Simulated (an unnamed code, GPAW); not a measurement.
# A 6-layer slab of W(110): converging a work function, part 2 of 3

Wanted: a convergence study on the slab a 6-layer slab of W(110).

GPAW 26.7.0 and the unnamed code; unnamed-code plane waves; slab in vacuum with a dipole correction, relaxation (the session's first sound run).

So far, upper work function (eV): step 2 (relaxation) 4.83.

### Step 3. The slab's potential

With the geometry fixed, the planar mean of the potential gives the vacuum level on each side.

This step: GPAW, PAW setups; slab in vacuum (GPAW 26.7.0).

The input, run.py:

```python
import json
import numpy as np
from ase import Atoms
from gpaw import GPAW, PW

slab = Atoms(
    ['W', 'W', 'W', 'W', 'W', 'W'],
    positions=[
        [0.00000, 0.00000, 9.00000],
        [2.23446, 0.00000, 11.23446],
        [0.00000, 0.00000, 13.46891],
        [2.23446, 0.00000, 15.72933],
        [0.00000, -0.00000, 18.00187],
        [2.23446, 0.00000, 20.19114]],
    cell=[[2.23446, -1.58, 0.0], [2.23446, 1.58, 0.0], [0.0, 0.0, 29.17229]],
    pbc=[True, True, False])

slab.calc = GPAW(mode=PW(400), xc='PBE', kpts={'size': (12, 12, 1), 'gamma': True},
                 occupations={'name': 'fermi-dirac', 'width': 0.1}, nbands='140%',
                 convergence={'density': 1e-05}, maxiter=200,
                 poissonsolver={'dipolelayer': 'xy'},
                 symmetry={'tolerance': 1e-3}, txt='slab.txt')
result = {}
energy = slab.get_potential_energy()
fermi = slab.calc.get_fermi_level()
v = slab.calc.get_electrostatic_potential().mean((0, 1)) - fermi
n = slab.calc.get_pseudo_density().mean((0, 1))
L = slab.cell[2, 2]
z = np.arange(len(v)) * L / len(v)
low, high = slab.positions[:, 2].min(), slab.positions[:, 2].max()
below, above = np.interp([low - 6.8, high + 6.8], z, v)
slopes = [np.interp(x, z, np.gradient(v, z)) for x in (low - 6.8, high + 6.8)]
eps = np.array([[slab.calc.get_eigenvalues(k, s) for k in range(len(slab.calc.get_ibz_k_points()))]
                for s in range(slab.calc.get_number_of_spins())]) - fermi
top, bottom = eps[eps < 0].max(), eps[eps > 0].min()
dipole = slab.get_dipole_moment()[2]
print(f'energy {energy:.4f} eV, Fermi level {fermi:.4f} eV, dipole {dipole:.5f} e A')
print(f'potential 6.8 A off the faces, from the Fermi level: lower {below:.4f} eV, upper {above:.4f} eV')
print(f'slope of the potential there: lower {slopes[0]:.5f}, upper {slopes[1]:.5f} eV/A')
print(f'nearest levels on the mesh: {top:.4f} and {bottom:.4f} eV')
print('magnetic moment', round(slab.get_magnetic_moment(), 3))
result.update(energy=energy, fermi=fermi, dipole=dipole, below=below, above=above, slopes=slopes, edges=[top, bottom],
              z=z.tolist(), v=v.tolist(), n=n.tolist(), positions=slab.positions.tolist(),
              forces=slab.get_forces(apply_constraint=False).tolist(), moments=slab.get_magnetic_moments().tolist())
json.dump(result, open('result.json', 'w'))
```

Run with:

```sh
OMP_NUM_THREADS=1 OPENBLAS_NUM_THREADS=1 python run.py
```

What it wrote:

```text
energy -66.5338 eV, Fermi level 4.2032 eV, dipole 0.00250 e A
potential 6.8 A off the faces, from the Fermi level: lower 4.8902 eV, upper 4.8301 eV
slope of the potential there: lower -0.00006, upper 0.00004 eV/A
nearest levels on the mesh: -0.0122 and 0.0027 eV
magnetic moment 0.0
```

This step gave:

| Item | Value |
| --- | --- |
| dipole along the normal | 0.002497 e·Å |
| levels nearest the Fermi level on the mesh | -0.01219, 0.002709 eV from the Fermi level |
| upper work function | 4.830 eV |
| lower work function | 4.890 eV |

The electrostatic potential energy of an electron (without an applied field's), less the Fermi level, planar mean oscillates, so the rows of the table below give means over windows of 2.27 Å about each position, cut where the curve ends. Its maxima inside the range that stand out by 2 % of the span (Å: eV): 10.2: -2.80, 12.3: -2.95, 14.6: -2.56, 16.9: -2.54, 19.1: -3.23. Its minima: 9.0: -29.2, 11.2: -29.9, 13.5: -29.6, 15.8: -29.6, 18.0: -29.7, 20.2: -29.3.

The electrostatic potential energy of an electron (without an applied field's), less the Fermi level, planar mean by z; means over each step:

z (Å), electrostatic potential energy of an electron (without an applied field's), less the Fermi level, planar mean (eV) and a bar from the least value:
```
     1.14        4.9 ##############################
     3.41        4.9 ##############################
     5.68        4.8 ##############################
     7.95       -6.4 #############
    10.22      -14.8 #
    12.49      -15.0 #
    14.76      -14.5 #
    17.03      -14.5 #
    19.30      -15.3 
    21.57       -1.9 ####################
    23.84        4.8 ##############################
    26.11        4.8 ##############################
    28.38        4.8 ##############################
```

The pseudo valence density, planar mean oscillates, so the rows of the table below give means over windows of 2.16 Å about each position, cut where the curve ends. Its maxima inside the range that stand out by 2 % of the span (Å: e/Å³): 9.1: 1.81, 11.2: 1.85, 13.4: 1.82, 15.8: 1.84, 17.9: 1.82, 20.1: 1.79. Its minima: 10.2: 0.356, 12.3: 0.352, 14.7: 0.349, 16.9: 0.335, 19.0: 0.379.

The pseudo valence density, planar mean by z; means over each step:

z (Å), pseudo valence density, planar mean (e/Å³) and a bar:
```
     3.24       0.00 
     5.40       0.00 
     7.56       0.20 #######
     9.72       0.88 #############################
    11.88       0.89 #############################
    14.04       0.89 #############################
    16.20       0.89 #############################
    18.36       0.91 ##############################
    20.52       0.84 ############################
    22.68       0.02 #
    24.84       0.00
```

Force by atom:

```
atom  x (eV/Å)  y (eV/Å)  z (eV/Å)   size
  W1     0.000     0.000     0.384  0.384
  W2     0.000     0.000    -0.681  0.681
  W3     0.000     0.000     0.315  0.315
  W4     0.000     0.000    -0.001  0.001
  W5     0.000     0.000    -0.002  0.002
  W6     0.000     0.000    -0.014  0.014
```

The potential is flat to 6.4e-5 eV/Å where it is read, so the vacuum is wide enough. The geometry is the other program's minimum; here the largest force on a free atom is 0.014 eV/Å.

### Step 4. Cutoff 200

The cutoff limits how sharply the smooth valence waves can vary, which tells mostly near the atoms.

run.py, as its differences from that of step 3:

```diff
@@ -17,3 +17,3 @@
 
-slab.calc = GPAW(mode=PW(400), xc='PBE', kpts={'size': (12, 12, 1), 'gamma': True},
+slab.calc = GPAW(mode=PW(200), xc='PBE', kpts={'size': (12, 12, 1), 'gamma': True},
                  occupations={'name': 'fermi-dirac', 'width': 0.1}, nbands='140%',
```

What it wrote:

```text
energy -64.3511 eV, Fermi level 4.2187 eV, dipole 0.00247 e A
potential 6.8 A off the faces, from the Fermi level: lower 4.8998 eV, upper 4.8396 eV
slope of the potential there: lower -0.00069, upper 0.00056 eV/A
nearest levels on the mesh: -0.0122 and 0.0045 eV
magnetic moment 0.0
```

The run finished. A setting was moved off its sound value on purpose, so it serves as a test and not as the result.

The fault put into the input: a cutoff under that of the base run: the energy of the cell lies 2.2 eV from the base value (ecut = 200).

Side by side:

```
                quantity  this run  sound run  difference
upper work function (eV)    4.8396     4.8301     0.00950
lower work function (eV)    4.8998     4.8902     0.00960
```

### Step 5. Cutoff 300

The cutoff limits how sharply the smooth valence waves can vary, which tells mostly near the atoms.

run.py, as its differences from that of step 4:

```diff
@@ -17,3 +17,3 @@
 
-slab.calc = GPAW(mode=PW(200), xc='PBE', kpts={'size': (12, 12, 1), 'gamma': True},
+slab.calc = GPAW(mode=PW(300), xc='PBE', kpts={'size': (12, 12, 1), 'gamma': True},
                  occupations={'name': 'fermi-dirac', 'width': 0.1}, nbands='140%',
```

What it wrote:

```text
energy -66.1056 eV, Fermi level 4.2066 eV, dipole 0.00251 e A
potential 6.8 A off the faces, from the Fermi level: lower 4.8940 eV, upper 4.8340 eV
slope of the potential there: lower -0.00015, upper 0.00013 eV/A
nearest levels on the mesh: -0.0133 and 0.0024 eV
magnetic moment 0.0
```

The run finished. A setting was moved off its sound value on purpose, so it serves as a test and not as the result.

The fault put into the input: a cutoff under that of the base run: the energy of the cell lies 0.43 eV from the base value (ecut = 300).

Side by side:

```
                quantity  this run  sound run  difference
upper work function (eV)    4.8340     4.8301     0.00382
lower work function (eV)    4.8940     4.8902     0.00377
```

### Step 6. Cutoff 700: ecut = 700

The cutoff limits how sharply the smooth valence waves can vary, which tells mostly near the atoms.

run.py, as its differences from that of step 5:

```diff
@@ -17,3 +17,3 @@
 
-slab.calc = GPAW(mode=PW(300), xc='PBE', kpts={'size': (12, 12, 1), 'gamma': True},
+slab.calc = GPAW(mode=PW(700), xc='PBE', kpts={'size': (12, 12, 1), 'gamma': True},
                  occupations={'name': 'fermi-dirac', 'width': 0.1}, nbands='140%',
```

What it wrote:

```text
energy -66.6070 eV, Fermi level 4.2029 eV, dipole 0.00253 e A
potential 6.8 A off the faces, from the Fermi level: lower 4.8902 eV, upper 4.8297 eV
slope of the potential there: lower -0.00004, upper 0.00004 eV/A
nearest levels on the mesh: -0.0124 and 0.0028 eV
magnetic moment 0.0
```

This step gave:

| Quantity | Value |
| --- | --- |
| dipole along the normal | 0.002532 e·Å |
| levels nearest the Fermi level on the mesh | -0.01242, 0.002783 eV from the Fermi level |

The electrostatic potential energy of an electron (without an applied field's), less the Fermi level, planar mean oscillates, so the rows of the table below give means over windows of 2.23 Å about each position, cut where the curve ends. Its maxima inside the range that stand out by 2 % of the span (Å: eV): 10.1: -2.75, 12.3: -2.95, 14.6: -2.56, 16.9: -2.54, 19.0: -3.32. Its minima: 9.1: -28.9, 11.3: -29.8, 13.5: -29.7, 15.8: -29.3, 18.0: -29.8, 20.2: -29.3.

The electrostatic potential energy of an electron (without an applied field's), less the Fermi level, planar mean by z; means over each step:

```
z (Å)  electrostatic potential energy of an electron (without an applied field's), less the Fermi level, planar mean (eV)
 1.11                                                                                                                4.89
 3.34                                                                                                                4.89
 5.57                                                                                                                4.84
 7.80                                                                                                               -4.20
10.03                                                                                                               -14.6
12.26                                                                                                               -14.7
14.49                                                                                                               -14.3
16.72                                                                                                               -14.2
18.95                                                                                                               -15.2
21.18                                                                                                               -7.21
23.41                                                                                                                4.75
25.64                                                                                                                4.83
27.87                                                                                                                4.83
```

The pseudo valence density, planar mean oscillates, so the rows of the table below give means over windows of 2.27 Å about each position, cut where the curve ends. Its maxima inside the range that stand out by 2 % of the span (Å: e/Å³): 9.1: 1.81, 11.2: 1.83, 13.5: 1.85, 15.7: 1.86, 18.0: 1.85, 20.3: 1.83. Its minima: 10.0: 0.358, 12.3: 0.352, 14.6: 0.342, 16.9: 0.335, 19.1: 0.375.

The pseudo valence density, planar mean by z; means over each step:

z (Å), pseudo valence density, planar mean (e/Å³) and a bar:
```
     3.41       0.00 
     5.68       0.00 
     7.95       0.50 ################
    10.22       0.90 #############################
    12.49       0.90 #############################
    14.76       0.88 ############################
    17.03       0.87 ############################
    19.30       0.93 ##############################
    21.57       0.26 ########
    23.84       0.00 
    26.11       0.00
```

Force by atom:

```
atom  x (eV/Å)  y (eV/Å)  z (eV/Å)   size
  W1     0.000     0.000     0.383  0.383
  W2     0.000     0.000    -0.682  0.682
  W3     0.000     0.000     0.315  0.315
  W4     0.000     0.000    -0.001  0.001
  W5     0.000     0.000    -0.002  0.002
  W6     0.000     0.000    -0.017  0.017
```

The upper face's work function is 4.830 eV, against 4.830 eV in the first plane-wave PBE run at this geometry.

### Step 7. K mesh 4×4

The mesh in the plane samples the bands: a metal's Fermi level needs it dense, and band edges must lie on it.

run.py, as its differences from that of step 6:

```diff
@@ -17,3 +17,3 @@
 
-slab.calc = GPAW(mode=PW(700), xc='PBE', kpts={'size': (12, 12, 1), 'gamma': True},
+slab.calc = GPAW(mode=PW(400), xc='PBE', kpts={'size': (4, 4, 1), 'gamma': True},
                  occupations={'name': 'fermi-dirac', 'width': 0.1}, nbands='140%',
```

What it wrote:

```text
energy -66.2966 eV, Fermi level 4.3125 eV, dipole 0.00266 e A
potential 6.8 A off the faces, from the Fermi level: lower 4.6343 eV, upper 4.5700 eV
slope of the potential there: lower -0.00005, upper 0.00003 eV/A
nearest levels on the mesh: -0.0282 and 0.1389 eV
magnetic moment 0.0
```

The run finished with changed settings (kpts = [4, 4]); it serves as a test.

The two runs compared:

```
                quantity  this run  sound run  difference
upper work function (eV)    4.5700     4.8301      -0.260
lower work function (eV)    4.6343     4.8902      -0.256
```

One result that differs is the upper work function, 4.57 eV against 4.83 eV.

### Step 8. K mesh 7×7

The mesh in the plane samples the bands: a metal's Fermi level needs it dense, and band edges must lie on it.

run.py, as its differences from that of step 7:

```diff
@@ -17,3 +17,3 @@
 
-slab.calc = GPAW(mode=PW(400), xc='PBE', kpts={'size': (4, 4, 1), 'gamma': True},
+slab.calc = GPAW(mode=PW(400), xc='PBE', kpts={'size': (7, 7, 1), 'gamma': True},
                  occupations={'name': 'fermi-dirac', 'width': 0.1}, nbands='140%',
```

What it wrote:

```text
energy -66.4518 eV, Fermi level 4.2216 eV, dipole 0.00225 e A
potential 6.8 A off the faces, from the Fermi level: lower 4.8963 eV, upper 4.8425 eV
slope of the potential there: lower -0.00006, upper 0.00004 eV/A
nearest levels on the mesh: -0.0165 and 0.0298 eV
magnetic moment 0.0
```

The run finished with changed settings (kpts = [7, 7]); it serves as a test.

The two runs compared:

```
                quantity  this run  sound run  difference
upper work function (eV)    4.8425     4.8301      0.0124
lower work function (eV)    4.8963     4.8902     0.00612
```

### Step 9. K mesh 18×18: kpts = [18, 18]

The mesh in the plane samples the bands: a metal's Fermi level needs it dense, and band edges must lie on it.

run.py, as its differences from that of step 8:

```diff
@@ -17,3 +17,3 @@
 
-slab.calc = GPAW(mode=PW(400), xc='PBE', kpts={'size': (7, 7, 1), 'gamma': True},
+slab.calc = GPAW(mode=PW(400), xc='PBE', kpts={'size': (18, 18, 1), 'gamma': True},
                  occupations={'name': 'fermi-dirac', 'width': 0.1}, nbands='140%',
```

What it wrote:

```text
energy -66.5071 eV, Fermi level 4.2040 eV, dipole 0.00246 e A
potential 6.8 A off the faces, from the Fermi level: lower 4.9000 eV, upper 4.8410 eV
slope of the potential there: lower -0.00006, upper 0.00004 eV/A
nearest levels on the mesh: -0.0006 and 0.0087 eV
magnetic moment 0.0
```

This step gave:

* dipole along the normal: 0.002456 e·Å
* levels nearest the Fermi level on the mesh: -5.54e-4, 0.008715 eV from the Fermi level
* upper work function: 4.841 eV
* lower work function: 4.900 eV

The electrostatic potential energy of an electron (without an applied field's), less the Fermi level, planar mean oscillates, so the rows of the table below give means over windows of 2.27 Å about each position, cut where the curve ends. Its maxima inside the range that stand out by 2 % of the span (Å: eV): 10.2: -2.80, 12.3: -2.97, 14.6: -2.59, 16.9: -2.56, 19.1: -3.23. Its minima: 9.0: -29.2, 11.2: -29.9, 13.5: -29.7, 15.8: -29.6, 18.0: -29.8, 20.2: -29.3.

The electrostatic potential energy of an electron (without an applied field's), less the Fermi level, planar mean by z; means over each step:

z (Å), electrostatic potential energy of an electron (without an applied field's), less the Fermi level, planar mean (eV) and a bar from the least value:
```
     1.14        4.9 ##############################
     3.41        4.9 ##############################
     5.68        4.8 ##############################
     7.95       -6.4 #############
    10.22      -14.9 #
    12.49      -15.0 
    14.76      -14.6 #
    17.03      -14.5 #
    19.30      -15.3 
    21.57       -1.8 ####################
    23.84        4.8 ##############################
    26.11        4.8 ##############################
    28.38        4.8 ##############################
```

The upper face's work function is 4.841 eV, against 4.830 eV in the first plane-wave PBE run at this geometry.

### Step 10. Scheme Marzari-Vanderbilt, smearing 0.2

Smearing changes the occupations near the Fermi level, and with them the level itself. Smearing helps the SCF of a metal converge, but it blurs occupations at band edges near the Fermi level.

run.py, as its differences from that of step 9:

```diff
@@ -17,4 +17,4 @@
 
-slab.calc = GPAW(mode=PW(400), xc='PBE', kpts={'size': (18, 18, 1), 'gamma': True},
-                 occupations={'name': 'fermi-dirac', 'width': 0.1}, nbands='140%',
+slab.calc = GPAW(mode=PW(400), xc='PBE', kpts={'size': (12, 12, 1), 'gamma': True},
+                 occupations={'name': 'marzari-vanderbilt', 'width': 0.2}, nbands='140%',
                  convergence={'density': 1e-05}, maxiter=200,
```

What it wrote:

```text
energy -66.5379 eV, Fermi level 4.2052 eV, dipole 0.00262 e A
potential 6.8 A off the faces, from the Fermi level: lower 4.9006 eV, upper 4.8375 eV
slope of the potential there: lower -0.00007, upper 0.00004 eV/A
nearest levels on the mesh: -0.0027 and 0.0167 eV
magnetic moment 0.0
```

This step gave:

```
dipole along the normal                    : 0.002616 e·Å
levels nearest the Fermi level on the mesh : -0.002708, 0.01675 eV from the Fermi level
upper work function                        : 4.838 eV
lower work function                        : 4.901 eV
```

The upper face's work function is 4.838 eV, against 4.830 eV in the first plane-wave PBE run at this geometry.

(Continued in part 3 of 3.)

[Logs are printed without paths, hosts, clocks, repeated set-up lines and the standing remarks that a program may print on its own settings, such as how far it seeks lower states.]

[Hosts, paths, dates, database ids (printed as entryN), source tags and the programs' standing remarks are cut or masked in the printed files.]
